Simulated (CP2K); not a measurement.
# Core excitations of N-methylacetamide, part 3 of 3

Wanted: line positions and strengths at the C K edge of N-methylacetamide.

CP2K 2026.2; core excitations of N-methylacetamide by linear-response TDDFT with core-valence separation.

So far. Step 5 (Another functional, C K edge): Against PBEh(45%) in aug-cc-pVDZ, the leading lines move by +1.85 eV (C1, to 286.26), +1.99 eV (C3, to 285.31) and +2.06 eV (C4, to 285.84); the strength of C1's goes from 0.0106 to 0.0111. The next line of C1 over the strength cut lies 1.20 eV higher, against 0.73. Step 6 (GW2X on another functional, C K edge): Against PBEh(45%) in aug-cc-pVDZ, the leading lines move by +5.93 eV (C1, to 290.34), +6.04 eV (C3, to 289.36) and +6.06 eV (C4, to 289.84).

**8. Full TDDFT, C K edge**

Level of this step: core excitations by linear-response TDDFT with core-valence separation, all-electron GAPW, PBEh(45%) (CP2K).

Changed: the Tamm–Dancoff approximation dropped. The orbitals of the earlier run with this functional and basis are copied in, so most of the SCF is skipped.

File run.inp:

```
&GLOBAL
  PROJECT mol
  RUN_TYPE ENERGY
  PRINT_LEVEL LOW
  PREFERRED_DIAG_LIBRARY SCALAPACK
&END GLOBAL
&FORCE_EVAL
  &DFT
    BASIS_SET_FILE_NAME EMSL_BASIS_SETS
    POTENTIAL_FILE_NAME POTENTIAL
    AUTO_BASIS RI_XAS MEDIUM
    CHARGE 0
    &MGRID
      CUTOFF 300
      REL_CUTOFF 50
      NGRIDS 5
    &END MGRID
    &QS
      METHOD GAPW
    &END QS
    &POISSON
      PERIODIC NONE
      PSOLVER WAVELET
    &END POISSON
    &SCF
      SCF_GUESS RESTART
      EPS_SCF 1.0E-07
      MAX_SCF 60
    &END SCF
    &XC
      &XC_FUNCTIONAL
        &HYB_GGA_XC_PBEH
          _BETA 0.45
        &END HYB_GGA_XC_PBEH
      &END XC_FUNCTIONAL
      &HF
        FRACTION 0.45
        &MEMORY
          MAX_MEMORY 3600
        &END MEMORY
      &END HF
    &END XC
    &XAS_TDP
      &DONOR_STATES
        DEFINE_EXCITED BY_INDEX
        ATOM_LIST 1 3 4
        STATE_TYPES 1s 1s 1s
        N_SEARCH 5
        LOCALIZE
      &END DONOR_STATES
      TAMM_DANCOFF F
      N_EXCITED 30
      GRID C 150 200
      &KERNEL
        RI_REGION 3
        &XC_FUNCTIONAL
          &HYB_GGA_XC_PBEH
            _BETA 0.45
          &END HYB_GGA_XC_PBEH
        &END XC_FUNCTIONAL
        &EXACT_EXCHANGE
          FRACTION 0.45
        &END EXACT_EXCHANGE
      &END KERNEL
    &END XAS_TDP
    &LOCALIZE
    &END LOCALIZE
  &END DFT
  &SUBSYS
    &CELL
      ABC 14 14 14
      PERIODIC NONE
    &END CELL
    &TOPOLOGY
      &CENTER_COORDINATES
      &END CENTER_COORDINATES
    &END TOPOLOGY
    &COORD
      C     1.899389    0.053078    0.190531
      N     0.536249   -0.388949   -0.062597
      C    -0.523877    0.479541   -0.000900
      C    -1.896428   -0.142018   -0.196906
      O    -0.365353    1.687635    0.208398
      H     2.054539    1.028217   -0.286119
      H     2.101861    0.166738    1.266480
      H     2.600903   -0.675501   -0.231548
      H     0.354085   -1.378075   -0.184849
      H    -2.429274   -0.132887    0.763720
      H    -1.862438   -1.174357   -0.569115
      H    -2.469654    0.476578   -0.897095
    &END COORD
    &KIND C
      BASIS_SET aug-cc-pVDZ
      POTENTIAL ALL
    &END KIND
    &KIND N
      BASIS_SET aug-cc-pVDZ
      POTENTIAL ALL
    &END KIND
    &KIND O
      BASIS_SET aug-cc-pVDZ
      POTENTIAL ALL
    &END KIND
    &KIND H
      BASIS_SET aug-cc-pVDZ
      POTENTIAL ALL
    &END KIND
  &END SUBSYS
&END FORCE_EVAL
```

Run with:

```console
OMP_NUM_THREADS=2 cp2k.psmp -i run.inp -o run.out
```

Numbers of over 12 decimals in the logs are rounded to 6 here.

Output:

```text
 [... SCF ...]
 Total energy:                                              -248.291276
 [...]
  # Start of calculations for donor state of type 1s for atom   3 of kind C
    The following localized MO(s) have been associated with the donor state(s)
    based on the overlap with the components of a minimal STO basis:
                                             Spin   MO index     overlap(sum)
                                                1          3          0.99821
[...]
Mulliken population analysis retricted to the associated MO(s) yields:
                                                  Spin  MO index     charge
                                                     1         4      0.995
    Calculations done:
    First singlet XAS excitation energy (eV):                284.406294
  !===========================================================================!
  !     End of TDDFPT driven X-rays absorption spectroscopy calculations      !
  !===========================================================================!
 ENERGY| Total FORCE_EVAL ( QS ) energy [hartree]           -248.291276
```

It took 25 s on 2 threads of Arm Neoverse V2, shared host; peak memory 2 GiB.

Against PBEh(45%) in aug-cc-pVDZ, the leading lines move by 0.00 eV (C1, to 284.41), 0.00 eV (C3, to 283.32) and -0.01 eV (C4, to 283.77).

**9. A changed run, C K edge**

In this try the input is made faulty on purpose, to show what that does.

File run.inp:

```
&GLOBAL
  PROJECT mol
  RUN_TYPE ENERGY
  PRINT_LEVEL LOW
  PREFERRED_DIAG_LIBRARY SCALAPACK
&END GLOBAL
&FORCE_EVAL
  &DFT
    BASIS_SET_FILE_NAME EMSL_BASIS_SETS
    POTENTIAL_FILE_NAME POTENTIAL
    AUTO_BASIS RI_XAS MEDIUM
    CHARGE 0
    &MGRID
      CUTOFF 300
      REL_CUTOFF 50
      NGRIDS 5
    &END MGRID
    &QS
      METHOD GAPW
    &END QS
    &POISSON
      PERIODIC NONE
      PSOLVER WAVELET
    &END POISSON
    &SCF
      SCF_GUESS ATOMIC
      EPS_SCF 1.0E-07
      MAX_SCF 3
    &END SCF
    &XC
      &XC_FUNCTIONAL
        &HYB_GGA_XC_PBEH
          _BETA 0.45
        &END HYB_GGA_XC_PBEH
      &END XC_FUNCTIONAL
      &HF
        FRACTION 0.45
        &MEMORY
          MAX_MEMORY 3600
        &END MEMORY
      &END HF
    &END XC
    &XAS_TDP
      &DONOR_STATES
        DEFINE_EXCITED BY_INDEX
        ATOM_LIST 1 3 4
        STATE_TYPES 1s 1s 1s
        N_SEARCH 5
        LOCALIZE
      &END DONOR_STATES
      TAMM_DANCOFF T
      N_EXCITED 30
      GRID C 150 200
      &KERNEL
        RI_REGION 3
        &XC_FUNCTIONAL
          &HYB_GGA_XC_PBEH
            _BETA 0.45
          &END HYB_GGA_XC_PBEH
        &END XC_FUNCTIONAL
        &EXACT_EXCHANGE
          FRACTION 0.45
        &END EXACT_EXCHANGE
      &END KERNEL
    &END XAS_TDP
    &LOCALIZE
    &END LOCALIZE
  &END DFT
  &SUBSYS
    &CELL
      ABC 14 14 14
      PERIODIC NONE
    &END CELL
    &TOPOLOGY
      &CENTER_COORDINATES
      &END CENTER_COORDINATES
    &END TOPOLOGY
    &COORD
      C     1.899389    0.053078    0.190531
      N     0.536249   -0.388949   -0.062597
      C    -0.523877    0.479541   -0.000900
      C    -1.896428   -0.142018   -0.196906
      O    -0.365353    1.687635    0.208398
      H     2.054539    1.028217   -0.286119
      H     2.101861    0.166738    1.266480
      H     2.600903   -0.675501   -0.231548
      H     0.354085   -1.378075   -0.184849
      H    -2.429274   -0.132887    0.763720
      H    -1.862438   -1.174357   -0.569115
      H    -2.469654    0.476578   -0.897095
    &END COORD
    &KIND C
      BASIS_SET aug-cc-pVDZ
      POTENTIAL ALL
    &END KIND
    &KIND N
      BASIS_SET aug-cc-pVDZ
      POTENTIAL ALL
    &END KIND
    &KIND O
      BASIS_SET aug-cc-pVDZ
      POTENTIAL ALL
    &END KIND
    &KIND H
      BASIS_SET aug-cc-pVDZ
      POTENTIAL ALL
    &END KIND
  &END SUBSYS
&END FORCE_EVAL
```

Output:

```text
[banner, memory and clock lines left out]
 [... set-up lines ...]
 [... banner ...]
 TOTAL NUMBERS AND MAXIMUM NUMBERS
  Total number of            - Atomic kinds:                                   4
                             - Atoms:                                         12
                             - Shell sets:                                    75
                             - Shells:                                        80
                             - Primitive Cartesian functions:                134
                             - Cartesian basis functions:                    188
                             - Spherical basis functions:                    178
  Maximum angular momentum of the orbital basis functions:                     2
 SCF PARAMETERS         Density guess:                                    ATOMIC
                        max_scf:                                               3
                        max_scf_history:                                       0
                        max_diis:                                              4
                        eps_scf:                                        1.00E-07
                        eps_scf_history:                                0.00E+00
                        eps_diis:                                       1.00E-01
                        eps_eigval:                                     1.00E-05
                        level_shift [a.u.]:                             0.000000
                        Mixing method:                           DIRECT_P_MIXING
                        No outer SCF
 Extrapolation method: initial_guess
 Number of electrons:                                                         40
 Number of occupied orbitals:                                                 20
 Number of molecular orbitals:                                                20
 Number of orbital functions:                                                178
 Number of independent orbital functions:                                    178
 SCF WAVEFUNCTION OPTIMIZATION
  Step     Update method      Time    Convergence         Total energy    Change
     1 P_Mix/Diag. 0.40E+00   12.3     0.51874817      -249.4905010101 -2.49E+02
     2 P_Mix/Diag. 0.40E+00    3.1     0.31996345      -248.8229183712  6.68E-01
     3 P_Mix/Diag. 0.40E+00    3.0     0.19555815      -248.5384290768  2.84E-01
  Leaving inner SCF loop after reaching     3 steps.
  Electronic density on regular grids:        -30.6998155434        9.3001844566
  Core density on regular grids:               40.0000000000       -0.0000000000
  Hard and soft densities (Lebedev):         -214.7882745416     -205.4880898543
  Total Rho_soft + Rho1_hard - Rho1_soft      -40.0000002307
  Total charge density (r-space):              -0.0000002307
  Total Rho_soft + Rho0_soft (g-space):        -0.0000002994
  Overlap energy of the core charge distribution:               5.75067e-06
  Self energy of the core charge distribution:               -217.921255
  Core Hamiltonian energy:                                    -33.246753
  Hartree energy:                                              77.400533
  Exchange-correlation energy:                                 -8.265895
  Hartree-Fock Exchange energy:                               -14.637270
  GAPW| Exc from hard and soft atomic rho1:                   -10.948359
  GAPW| local Eh = 1 center integrals:                        -40.919436
  Total energy:                                              -248.538429
 *******************************************************************************
 *   ___                                                                       *
 *  /   \                                                                      *
 * [ABORT]                                                                     *
 *  \___/     SCF run NOT converged. To continue the calculation regardless,   *
 *    |             please set the keyword IGNORE_CONVERGENCE_FAILURE.         *
 *  O/|                                                                        *
 * /| |                                                                        *
 * / \                                                            qs_scf.F:702 *
 *******************************************************************************
```

Elapsed: 21 s, on 2 threads; peak memory 1.9 GiB.

The run stopped without converging, so none of its numbers is a property of the system.

The fault put into the input: the SCF is cut at three steps.

**10. The C K edge level by level**

```tsv
level	exact exchange (%)	C1 (eV)	C3 (eV)	C4 (eV)
PBEh(45%)	45	284.41	283.32	283.78
BHandHLYP	50	286.26	285.31	285.84
PBEh(45%) + GW2X	45	290.94	289.79	290.23
BHandHLYP + GW2X	50	290.34	289.36	289.84
```

Leading lines.

**11. Summary of results**

- C 1s ionisation energy, PBEh(45%) + GW2X: C1 293.27, C3 295.27 and C4 292.54 eV
- C K edge, leading lines, PBEh(45%) + GW2X: C1 290.94 eV, C3 289.79 eV and C4 290.23 eV

With GW2X the ionisation energy of C1 follows the functional less (293.27 and 293.31 eV) than the term value does (2.33 and 2.97 eV). At the C K edge the leading line of C1 moves from 284.4 eV (PBEh(45%)) to 286.3 eV (BHandHLYP); with GW2X it lies at 290.9 eV (PBEh(45%)) and 290.3 eV (BHandHLYP). At PBEh(45%) + GW2X the leading lines run from C3 (bonded to C, N and O) to C1 (bonded to N and 3 H) over 1.15 eV. Lines are vertical, at one geometry, with no vibrational structure. GW2X ionisation energies and lines can be off by 1 to 2 eV either way, and a good line position may hide errors that cancel. These values hold no scalar relativity, about 0.1 eV for C 1s. Rydberg lines, and the discretised continuum above threshold, depend on the basis and the box.

[Banner, clock and machine lines of the logs are left out without a mark of their own.]

[Logs are printed without paths, hosts, clocks, repeated set-up lines and the standing remarks that a program may print on its own settings, such as how far it seeks lower states.]

[Hosts, paths, dates, database ids (printed as entryN), source tags and the programs' standing remarks are cut or masked in the printed files.]
